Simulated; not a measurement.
Records of electronic-structure calculations.

```cif
data_cainge
_symmetry_space_group_name_H-M 'P-6m2'
_symmetry_Int_Tables_number 187
_cell_length_a 4.4855
_cell_length_b 4.4855
_cell_length_c 4.3241
_cell_angle_alpha 90.000
_cell_angle_beta 90.000
_cell_angle_gamma 120.000
_cell_volume 75.34
loop_
_atom_site_label
_atom_site_type_symbol
_atom_site_symmetry_multiplicity
_atom_site_Wyckoff_symbol
_atom_site_fract_x
_atom_site_fract_y
_atom_site_fract_z
_atom_site_occupancy
Ca1 Ca 1 a 0.00000 0.00000 0.00000 1
Ge1 Ge 1 d 0.33333 0.66667 0.50000 1
In1 In 1 f 0.66667 0.33333 0.50000 1
_calc_subject 'Phonons of CaInGe in the AlB2 type'
_calc_method 'DFT PBEsol, scalar-relativistic, plane waves, PAW; PAW set soft_1'
_calc_program 'unnamed code'
_calc_settings_of_one_run 'cutoff 420 eV, 6×6×6 k-mesh, Methfessel-Paxton occupations, smearing width 0.2 eV, 3×3×2 q-mesh, PAW set soft 1'
_calc_cost '6 runs, 3.2 min in all on 4 threads of Arm Neoverse V2, shared host (the runs of this entry)'
_calc_notes 'The structure was built from a prototype and need not be the compound’s stable phase. The program’s warnings: eigensolver not converged and vibrations at or below zero. The structure is a hand-built model. The structure was built by hand as an ordered model, and its stability against other phases was not tested.'
_calc_phonon_run_of_the_rows_without_a_label_of_their_own 'PBEsol, q 3×3×2, k 6×6×6'
_calc_softest_mode_on_the_q_mesh '-71.8 cm⁻¹ at q = (0, 0, 0.5)'
_calc_highest_frequency_solved_or_plainly_interpolated '244 cm⁻¹'
```

[Logs are printed without paths, hosts, clocks, repeated set-up lines and the standing remarks that a program may print on its own settings, such as how far it seeks lower states.]

[Hosts, paths, dates, database ids (printed as entryN), source tags and the programs' standing remarks are cut or masked in the printed files.]
